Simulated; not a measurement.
# What other settings do to the phonons of TePtS monolayer, Janus, part 2 of 2

Wanted: the effect of changed and faulty phonon settings on TePtS monolayer, Janus.

DFT LDA, scalar-relativistic, plane waves, PAW; PAW set soft_1.

So far, highest frequency on the path or at a solved wavevector (cm⁻¹): step 3 (response at finite wavevector) 301.

## Step 4: Test: a smaller cell

The change under test: a smaller cell. A smaller cell should stiffen most modes. Against the base run the input also has a 2×2×1 q mesh, its own field response in place of the typed tensors and a cap on SCF iterations.

The input, input.yaml:

```yaml
crystal:
  lattice:
    - [3.5452357647, 0.0, 0.0]
    - [-1.7726178823, 3.0702642347, 0.0]
    - [0.0, 0.0, 28.5]
  atoms:
    - { symbol: Pt, position: [0.0, 0.0, 0.3351291675] }
    - { symbol: S, position: [0.3333333333, 0.6666666667, 0.3740054571] }
    - { symbol: Te, position: [0.6666666667, 0.3333333333, 0.287532042] }
  periodic: [true, true, false]
kpoints:
  mp_grid: { grid: [12, 12, 1] }
hamiltonian:
  xc: lda
  pseudopotentials: { kind: paw, paw: { folder: soft_1 }, xc_functional: pbe }
scf:
  occupations: { method: fixed }
  max_iter: 50
output:
  eigenvalues: true
phonons:
  method: dfpt
  dielectric: true
  qmesh: [2, 2, 1]
  temperatures: { t_max: 1000, t_step: 50 }
  qpath:
    path:
      - [0.0, 0.0, 0.0]
      - [0.5, 0.0, 0.0]
      - [0.33333333, 0.33333333, 0.0]
      - [0.0, 0.0, 0.0]
    npoints: 10
  isolated: true
```

The run is started by

```console
> dft run input.yaml --threads 4 --pin off --max-ram 16384MiB --backend cpu --events-out ev --progress --plain --runs-dir out
```

Numbers of over 12 decimals in the logs are rounded to 6 here.

The log of the run:

```text
[...]
Crystal: 3 atoms, lattice volume = 310.217 Å³
Basis set: ecut = 420 eV, 5981 PW (Γ), exchange–correlation on 48×48×384 points (8 copies of the dense FFT grid, shifted against one another)
Bands: 24, of which v1, the nominal top of the filled ones, is band 20 counted from 1 (19 counted from 0)
Symmetry: 6 space group operations
k-points: 43 of 144 (irreducible under 2 space group operations, time reversal used)
[...]
SCF iter   1: F=—  HF=-19944.114018 eV  |F-HF|=—  |Δ(HF+E_count)|=         —  Δρ=3.46e-2  dr2=4.71e0  ethr=3.10e-3  ⟨swp⟩=8.1  Hψ=6332  notcnv=0  defer=84
[...]
SCF iter  16: F=-19943.098837 eV  HF=-19943.098837 eV  |F-HF|=6.55e-11  |Δ(HF+E_count)|=  2.91e-11  Δρ=9.42e-8  dr2=1.77e-11  ethr=1.00e-12  ⟨swp⟩=26.3  Hψ=13536  notcnv=0
SCF 1 converged in 16 iterations: F = -19943.098837 eV  dr2 = 1.77e-11
[...]
Bands: 21, of which v1, the nominal top of the filled ones, is band 20 counted from 1 (19 counted from 0)
k-points: 42 of 144 (irreducible under 2 space group operations, time reversal used)
[...]
Eigensolver: Dense (42 Hₖ)
SCF iter   1: F=—  HF=-19943.084342 eV  |F-HF|=—  |Δ(HF+E_count)|=         —  Δρ=9.06e-5  dr2=6.33e-6  ethr=1.00e-1
[...]
SCF iter   5: F=-19943.084343 eV  HF=-19943.084343 eV  |F-HF|=1.34e-8  |Δ(HF+E_count)|=   4.59e-7  Δρ=4.03e-6  dr2=2.94e-8  ethr=5.07e-9
SCF 1 converged in 5 iterations: F = -19943.084343 eV  dr2 = 2.94e-8
[...]
SCF converged after 16 iterations
Free energy (F): -19943.098837 eV
[...]
Internal energy: -19943.098837 eV  (E = F + TS)
E sigma→0 (E₀):  -19943.098837 eV
Fermi energy:    -5.588725 eV
[...]
--- Band table (eV; the first three rows and the last of 43) ---
  k-point 0: bands = [... 16 lower, -7.6924, -6.2795, -5.5887, -5.5887, -1.8406 (-1.8406°), -1.8406 (-1.8406°), -1.7642, -0.6186]
  k-point 1: bands = [... 16 lower, -7.7349, -6.3564, -5.6680, -5.6088, -2.6527, -2.0754 (-2.0754°), -1.5140, -0.3254]
  k-point 2: bands = [... 16 lower, -8.0436, -6.5119, -5.7666, -5.6623, -3.8193, -2.4579, -1.0750, 0.0532]
  k-point 42: bands = [... 16 lower, -9.0319, -8.1048, -7.6806, -6.2859, -4.5704, -2.9953, -0.0193, 1.0940]
  ° read free of the cell's end (the report's vacuum.weakly_bound_levels)
[...]
ASR residual: 1.014e-4 → 0.000e0 eV/Å²; symmetrization residual: 7.949e-6 eV/Å²
  ASR residual per site (eV/Å²): 5.24e-5 1.01e-4 4.19e-5
  Γ frequencies (cm⁻¹): 0.00 0.00 0.00 228.78 228.78 237.02 352.08 352.14 352.14
  ε∞ (high-frequency dielectric tensor):
        4.780720     0.000000     0.000000
        0.000000     4.780720     0.000000
        0.000000     0.000000     1.172451
[...]
8.574514     0.000000     0.000000
        0.000000     8.574514     0.000000
        0.000000     0.000000     0.391112
[...]
Born effective charges Z* (e; rows j = field, columns β = displacement):
    site 0:
         1.73766    0.00000    0.00000
         0.00000    1.73766    0.00000
         0.00000    0.00000   -0.07753
    site 1:
        -1.94591   -0.00000   -0.00000
        -0.00000   -1.94591   -0.00000
        -0.00000   -0.00000    0.01332
    site 2:
         0.20826    0.00000   -0.00000
         0.00000    0.20826   -0.00000
        -0.00000   -0.00000    0.06422
  Z* charge neutrality: 4.431e-3 e pre-enforcement
  solved inside a basis spanned on kpoints, on 12×12×1 k-points, its susceptibility summed on 16×16×1: ε∞ is read to err by 2.0e-2, Z* by 2.2e-2 e (field_mesh: kpoints solves on kpoints); Z* is corrected for what the basis lacks
  optical modes at Γ without the LO–TO term, one row a degenerate level:
      ω (cm⁻¹)  modes    IR ((D/Å)²/amu)
        228.78      2             0.1267
        237.02      1             0.0012
        352.08      1             0.0003
        352.14      2             6.0529
--- Phonons (arbitrary-q DFPT): 2 irreducible q on the 2×2×1 mesh ---
[...]
interpolated dispersion: 31 rows × 9 modes
[...]
```

Wall time 5.7 min (4 threads of Arm Neoverse N1, shared host); peak memory 1.7 GiB.

The run finished. A setting was moved off its sound value on purpose, so it serves as a test and not as the result.

The fault put into the input: a cell 5 % too short on each side.

## Step 5: Test: Methfessel-Paxton smearing 0.05 eV

The change under test: Methfessel-Paxton smearing 0.05 eV. Smearing changes how the states near the Fermi level or the gap screen a displacement. Against the base run the input also has a 2×2×1 q mesh and no typed dielectric and Born tensors.

input.yaml, the sections that differ from step 4:

```yaml
crystal:
  lattice:
    - [3.7318271208, 0.0, 0.0]
    - [-1.8659135604, 3.2318570891, 0.0]
    - [0.0, 0.0, 30.0]
  atoms:
    - { symbol: Pt, position: [0.0, 0.0, 0.3351291675] }
    - { symbol: S, position: [0.3333333333, 0.6666666667, 0.3740054571] }
    - { symbol: Te, position: [0.6666666667, 0.3333333333, 0.287532042] }
  periodic: [true, true, false]
scf:
  occupations: { method: methfessel_paxton, width: 0.05 }
phonons:
  method: dfpt
  qmesh: [2, 2, 1]
  temperatures: { t_max: 1000, t_step: 50 }
  qpath:
    path:
      - [0.0, 0.0, 0.0]
      - [0.5, 0.0, 0.0]
      - [0.33333333, 0.33333333, 0.0]
      - [0.0, 0.0, 0.0]
    npoints: 10
# kpoints, hamiltonian, output: as in step 4
```

The log of the run:

```text
[...]
Crystal: 3 atoms, lattice volume = 361.822 Å³
Basis set: ecut = 420 eV, 7109 PW (Γ), exchange–correlation on 50×50×432 points (8 copies of the dense FFT grid, shifted against one another)
Bands: 24, of which v1, the nominal top of the filled ones, is band 20 counted from 1 (19 counted from 0)
Symmetry: 6 space group operations
k-points: 19 of 144 (time reversal used)
[...]
SCF iter   1: F=—  HF=-19944.824591 eV  |F-HF|=—  |Δ(HF+E_count)|=         —  Δρ=3.26e-2  dr2=5.33e0  ethr=3.10e-3  ⟨swp⟩=16.9  Hψ=4034  notcnv=0
[...]
SCF iter  16: F=-19943.777750 eV  HF=-19943.777750 eV  |F-HF|=2.18e-11  |Δ(HF+E_count)|=    0.00e0  S|Δr|=    0.00e0  Δρ=1.93e-8  dr2=2.09e-12  ethr=1.00e-12  ⟨swp⟩=13.5  Hψ=3467  notcnv=0
SCF 1 converged in 16 iterations: F = -19943.777750 eV  dr2 = 2.09e-12
[...]
WARN: eigensolver did not converge (k=0): 1 band(s) unlocked after 2 eigensolves, warm-restarted (20 sweeps on the last) at ethr=1.91e-12 eV (storage-precision floor; scheduled 1.00e-12 eV) (lowest unlocked band 23, counted from 0; max residual 5.15e-5 eV among the unlocked bands, 5.15e-5 eV over every band; other slots of this pass that fall short are told together in one closing line; warning suppressed until the next SCF loop or pass starts)
WARN: eigensolver did not converge in 15 slots of this pass, the one above among them; of largest residual over every band (k=15): 1 band(s) unlocked (lowest unlocked band 23, counted from 0; max residual 9.12e-4 eV among the unlocked bands, 9.12e-4 eV over every band); of lowest unlocked band (k=0): band 23
[...]
SCF converged after 16 iterations
Stability not checked: this state was not tested for a lower state beside it, because cold or Methfessel-Paxton smearing, or corrected tetrahedra, fill the levels in a way that the test cannot read (fill_not_monotonic; see scf.lower_state_search)
Free energy (F): -19943.777750 eV
[...]
Internal energy: -19943.777750 eV  (E = F + TS)
E sigma→0 (E₀):  -19943.777750 eV
Fermi energy:    -5.280321 eV
Step filling:    the computed levels leave a gap of 0.8533 eV = 17.1 smearing widths at the electron count; against every level under it full and every level over it empty, smearing changes F+E_penalty+E_count by +2.24e-32 meV and its σ→0 estimate by -7.98e-31 meV
[...]
--- Band table (eV; the first three rows and the last of 19) ---
  k-point 0: bands = [... 16 lower, -7.5121, -6.2157, -5.7548, -5.7548, -2.6709 (-2.6709°), -2.6709 (-2.6709°), -1.7953, -0.6718]
  k-point 1: bands = [... 16 lower, -7.5918, -6.3187, -5.7733, -5.7671, -3.2545, -2.8209, -1.5790, -0.4489]
  k-point 2: bands = [... 16 lower, -7.9102, -6.4583, -5.9025, -5.7282, -4.2095, -3.0853, -1.1290, -0.1373]
  k-point 18: bands = [... 16 lower, -8.9713, -7.9399, -7.2154, -6.7571, -4.8563, -3.5340, -0.5340, 1.2702]
  ° read free of the cell's end (the report's vacuum.weakly_bound_levels)
[...]
ASR residual: 8.019e-5 → 0.000e0 eV/Å²; symmetrization residual: 1.350e-5 eV/Å²
  ASR residual per site (eV/Å²): 8.02e-5 2.65e-5 9.29e-6
  Γ frequencies (cm⁻¹): 0.00 0.00 0.00 176.88 176.88 187.88 263.40 263.40 301.01
--- Phonons (arbitrary-q DFPT): 2 irreducible q on the 2×2×1 mesh ---
[...]
interpolated dispersion: 31 rows × 9 modes
[...]
zero-point energy: 0.100308 eV/cell   skipped modes (ω ≤ 0): 3   left out of the sums: 8.33e-4 of the cell's modes: C_V's classical limit lies that fraction below 3 k_B per atom; for a crystal, a wire or a layer, F and S can be off by more, and a phonons.interpolated_qmesh denser along its periods is the remedy for the sampling
```

It took 5 min on 4 threads; peak memory 1.4 GiB; 19 min of CPU time.

Numbers from this step:

| Property | Result |
| --- | --- |
| sum-rule residual before enforcement | 8.02e-5 eV/Å² |
| lowest frequency on the path | 0 cm⁻¹ |
| mean frequency | 179.9 cm⁻¹ |
| lowest mode on the q mesh (acoustic modes at Γ apart) | 72.12 cm⁻¹ |
| zero-point energy per atom | 33.44 meV |
| heat capacity at 300 K | 23.18 J/(mol atoms K) |
| vibrational entropy at 300 K | 33.26 J/(mol atoms K) |
| edges of the widest gap between branches, on path and mesh | 199, 253.4 cm⁻¹ |

Frequencies (cm⁻¹) solved at each irreducible wavevector; negative means imaginary. Frequencies by wavevector, by row:

```
q in reciprocal lattice units  star  mode 1  mode 2  mode 3  mode 4  mode 5  mode 6  mode 7  mode 8  mode 9
                        0 0 0     1       0       0       0   176.9   176.9   187.9   263.4   263.4     301
                     0 -0.5 0     3    72.1    87.2   126.5   178.4   187.3     199   253.4   265.8     297
```

Without the LO-TO term. Patterns of degenerate modes are one choice out of their space. Modes at Γ, with each element's share of the kinetic energy:

```
mode  frequency (cm⁻¹)  symmetry  Pt %  S %  Te %
   1               0.0  acoustic    55    9    36
   2               0.0  acoustic    55    9    36
   3               0.0  acoustic    55    9    36
   4             176.9         E    27    9    64
   5             176.9         E    27    9    64
   6             187.9        A1    33    3    64
   7             263.4         E    18   82     0
   8             263.4         E    18   82     0
   9             301.0        A1    12   88     0
```

With Methfessel-Paxton smearing 0.05 eV the modes at Γ move by less than 0.1 cm⁻¹. The gap is many times the width, so the smearing changes the occupations by next to nothing.

## Step 6: Test: a typed displacement of 0.03 Å

The change under test: a typed displacement of 0.03 Å. A short step drowns in force noise and a long one picks up anharmonic terms. Against the base run the input also has finite displacements, to which this key belongs, in place of linear response, in a 2×2×1 supercell and no typed dielectric and Born tensors.

Changes to input.yaml since step 5:

```diff
@@ -16,3 +16,3 @@
 scf:
-  occupations: { method: methfessel_paxton, width: 0.05 }
+  occupations: { method: fixed }
 output:
@@ -20,4 +20,4 @@
 phonons:
-  method: dfpt
-  qmesh: [2, 2, 1]
+  method: fd
+  supercell: [2, 2, 1]
   temperatures: { t_max: 1000, t_step: 50 }
@@ -30 +30,2 @@
     npoints: 10
+  amplitude: 0.03
```

The log of the run:

```text
[...]
Crystal: 12 atoms, lattice volume = 1447.288 Å³
Basis set: ecut = 420 eV, 28265 PW (Γ)
Bands: 96, of which v1, the nominal top of the filled ones, is band 80 counted from 1 (79 counted from 0)
Symmetry: 24 space group operations
k-points: 7 of 36 (time reversal used)
[...]
SCF iter   1: F=—  HF=-79775.111092 eV  |F-HF|=—  |Δ(HF+E_count)|=         —  Δρ=1.02e-7  dr2=9.13e-10  ethr=6.25e-12  ⟨swp⟩=3.0  Hψ=1694  notcnv=0
[...]
SCF iter   3: F=-79775.111092 eV  HF=-79775.111092 eV  |F-HF|=1.16e-10  |Δ(HF+E_count)|=  2.91e-10  Δρ=3.36e-8  dr2=7.99e-11  ethr=1.00e-12  ⟨swp⟩=4.1  Hψ=2620  notcnv=0
SCF 1 converged in 3 iterations: F = -79775.111092 eV  dr2 = 7.99e-11
[...]
Symmetry: 2 space group operations
k-points: 13 of 36 (time reversal used)
iter 1 solved again at ethr=2.23e-6 eV; its pass at ethr=3.10e-3 eV (dr2=3.58e-3 eV) is discarded
[...]
SCF iter  12: F=-79775.103157 eV  HF=-79775.103157 eV  |F-HF|=2.76e-10  |Δ(HF+E_count)|=  1.16e-10  Δρ=3.53e-8  dr2=2.58e-11  ethr=1.00e-12  ⟨swp⟩=6.8  Hψ=5332  notcnv=0
SCF 2 converged in 12 iterations: F = -79775.103157 eV  dr2 = 2.58e-11
[...]
SCF iter  10: F=-79775.102962 eV  HF=-79775.102962 eV  |F-HF|=2.04e-10  |Δ(HF+E_count)|=  3.49e-10  Δρ=4.10e-8  dr2=4.84e-11  ethr=1.00e-12  ⟨swp⟩=7.2  Hψ=5520  notcnv=0
SCF 3 converged in 10 iterations: F = -79775.102962 eV  dr2 = 4.84e-11
[...]
SCF iter  11: F=-79775.107527 eV  HF=-79775.107527 eV  |F-HF|=1.46e-11  |Δ(HF+E_count)|=  4.37e-11  Δρ=7.09e-8  dr2=7.10e-11  ethr=1.00e-12  ⟨swp⟩=6.2  Hψ=7169  notcnv=0
SCF 4 converged in 11 iterations: F = -79775.107527 eV  dr2 = 7.10e-11
[...]
SCF iter   9: F=-79775.107271 eV  HF=-79775.107271 eV  |F-HF|=2.91e-10  |Δ(HF+E_count)|=  2.62e-10  Δρ=5.23e-8  dr2=7.36e-11  ethr=1.00e-12  ⟨swp⟩=7.0  Hψ=5452  notcnv=0
SCF 5 converged in 9 iterations: F = -79775.107271 eV  dr2 = 7.36e-11
[...]
SCF iter  12: F=-79775.106139 eV  HF=-79775.106139 eV  |F-HF|=1.46e-10  |Δ(HF+E_count)|=  1.46e-10  Δρ=3.94e-8  dr2=4.94e-11  ethr=1.00e-12  ⟨swp⟩=7.4  Hψ=5651  notcnv=0
SCF 6 converged in 12 iterations: F = -79775.106139 eV  dr2 = 4.94e-11
[...]
SCF iter   9: F=-79775.106547 eV  HF=-79775.106547 eV  |F-HF|=5.82e-11  |Δ(HF+E_count)|=  8.73e-11  Δρ=4.57e-8  dr2=4.95e-11  ethr=1.00e-12  ⟨swp⟩=6.7  Hψ=5126  notcnv=0
SCF 7 converged in 9 iterations: F = -79775.106547 eV  dr2 = 4.95e-11
[...]
SCF converged after 3 iterations
Free energy (F): -79775.111092 eV
[...]
Internal energy: -79775.111092 eV  (E = F + TS)
E sigma→0 (E₀):  -79775.111092 eV
Fermi energy:    -5.709607 eV
[...]
--- Forces (eV/Å), atoms counted from 1 ---
  atom   1  Pt    -0.00000000    -0.00000000     0.00025028
  atom   2  S     -0.00000000     0.00000000    -0.00014458
  atom   3  Te    -0.00000000    -0.00000000    -0.00021175
  atom   4  Pt     0.00000000    -0.00000000     0.00025028
  atom   5  S     -0.00000000     0.00000000    -0.00014458
  atom   6  Te    -0.00000000    -0.00000000    -0.00021175
  atom   7  Pt    -0.00000000    -0.00000000     0.00025028
  atom   8  S     -0.00000000     0.00000000    -0.00014458
  atom   9  Te     0.00000000    -0.00000000    -0.00021175
  atom  10  Pt    -0.00000000    -0.00000000     0.00025028
  atom  11  S     -0.00000000     0.00000000    -0.00014458
  atom  12  Te     0.00000000    -0.00000000    -0.00021175
  max |Σ_I F_I| component: 4.24e-4 eV/Å
--- Band table (eV; the first three rows and the last of 7) ---
  k-point 0: bands = [... 76 lower, -7.1361, -6.2157, -5.7547, -5.7547, -3.5168, -3.5168, -3.5168, -3.1113, ... 12 higher]
  k-point 1: bands = [... 76 lower, -6.8542, -6.3186, -5.7732, -5.7671, -3.7655, -3.7655, -3.7250, -3.3372, ... 12 higher]
  k-point 2: bands = [... 76 lower, -6.4582, -6.3939, -5.9025, -5.7282, -4.3869, -4.3869, -4.2095, -4.1955, ... 12 higher]
  k-point 6: bands = [... 76 lower, -6.7404, -5.7597, -5.7597, -5.7597, -4.8563, -4.2969, -4.2969, -4.2969, ... 12 higher]
  ° read free of the cell's end (the report's vacuum.weakly_bound_levels)
  °? not known for the slab's own: over its row's bound_up_to_ev there, or no deeper under its free states than its continued_xc_part_ev in size
--- Phonons: 6 displaced members + reference (amplitude 0.03 Å, Σ member SCF iterations 63) ---
  symmetry images taken by strict's conditions (phonons.symmetry_images: auto; settled by no image being taken that strict refuses); asymmetry of the core-correction force 4.6e-6 eV/Å at the most on a site, 2.0e-5 eV/Å summed over every site of the supercell
  ASR residual: 4.933e-3 → 0.000e0 eV/Å²; symmetrization residual: 1.793e-3 eV/Å²
  largest component of a force at the reference: 2.5e-4 eV/Å
  ASR residual per site (eV/Å²): 3.33e-3 4.32e-3 4.93e-3
  Γ frequencies (cm⁻¹): 0.00 0.00 0.00 177.08 177.08 188.07 263.69 263.69 301.15
[...]
```

Wall time 8.7 min (4 threads); peak memory 3.5 GiB.

This step gave:

```
atoms in the supercell                                  : 12
sum-rule residual before enforcement                    : 0.004933 eV/Å²
highest frequency on the path or at a solved wavevector : 301.2 cm⁻¹
mean frequency                                          : 180.1 cm⁻¹
highest optical mode at the zone centre (no LO-TO term) : 301.1 cm⁻¹
lowest optical zone-centre mode                         : 177.1 cm⁻¹
zero-point energy per atom                              : 33.46 meV
vibrational entropy at 300 K                            : 33.25 J/(mol atoms K)
```

Without the LO-TO term. Patterns of degenerate modes are one choice out of their space. Modes at Γ, with each element's share of the kinetic energy:

```
mode  frequency (cm⁻¹)  symmetry  Pt %  S %  Te %
   1               0.0  acoustic    55    9    36
   2               0.0  acoustic    55    9    36
   3               0.0  acoustic    55    9    36
   4             177.1         E    27    9    64
   5             177.1         E    27    9    64
   6             188.1        A1    33    3    64
   7             263.7         E    18   82     0
   8             263.7         E    18   82     0
   9             301.1        A1    12   88     0
```

With finite displacements and a typed displacement of 0.03 Å in place of linear response, the modes at Γ move by up to 0.3 cm⁻¹.

## Step 7: Outcome

```yaml
highest_optical_mode_at_the_zone_centre_no_lo_to_term_base: 301 cm⁻¹
lowest_optical_zone_centre_mode_base: 177 cm⁻¹
highest_optical_mode_at_the_zone_centre_no_lo_to_term_methfessel_paxton_smearing_0p05_ev: 301 cm⁻¹
lowest_optical_zone_centre_mode_methfessel_paxton_smearing_0p05_ev: 177 cm⁻¹
highest_optical_mode_at_the_zone_centre_no_lo_to_term_a_typed_displacement_of_0p03_a: 301 cm⁻¹
lowest_optical_zone_centre_mode_a_typed_displacement_of_0p03_a: 177 cm⁻¹
```

Of the tests that ran, the largest move (88.7 cm⁻¹) comes with a smaller cell. With a smaller cell the modes at Γ move by up to 88.7 cm⁻¹, and the result is not to be trusted. With Methfessel-Paxton smearing 0.05 eV the modes at Γ move by less than 0.1 cm⁻¹. The gap is many times the width, so the smearing changes the occupations by next to nothing. With finite displacements and a typed displacement of 0.03 Å in place of linear response, the modes at Γ move by up to 0.3 cm⁻¹. In a sheet or slab the interpolated bending branch near Γ is rough, since the rotational sum rule isn't imposed. Dielectric tensors refer to the cell with its vacuum. The program warns that the interpolation holds no quadrupole term, so branches close to Γ can be off in this crystal. Spin-orbit coupling is left out, which can matter for the heavy elements here. The PAW files were made for PBE and serve the other functionals too. The starting cell was built on a prototype and not taken from a measurement. These are harmonic frequencies at zero temperature: anharmonic shifts, linewidths and thermal expansion are left out.

[Logs are printed without paths, hosts, clocks, repeated set-up lines and the standing remarks that a program may print on its own settings, such as how far it seeks lower states.]

[Hosts, paths, dates, database ids (printed as entryN), source tags and the programs' standing remarks are cut or masked in the printed files.]
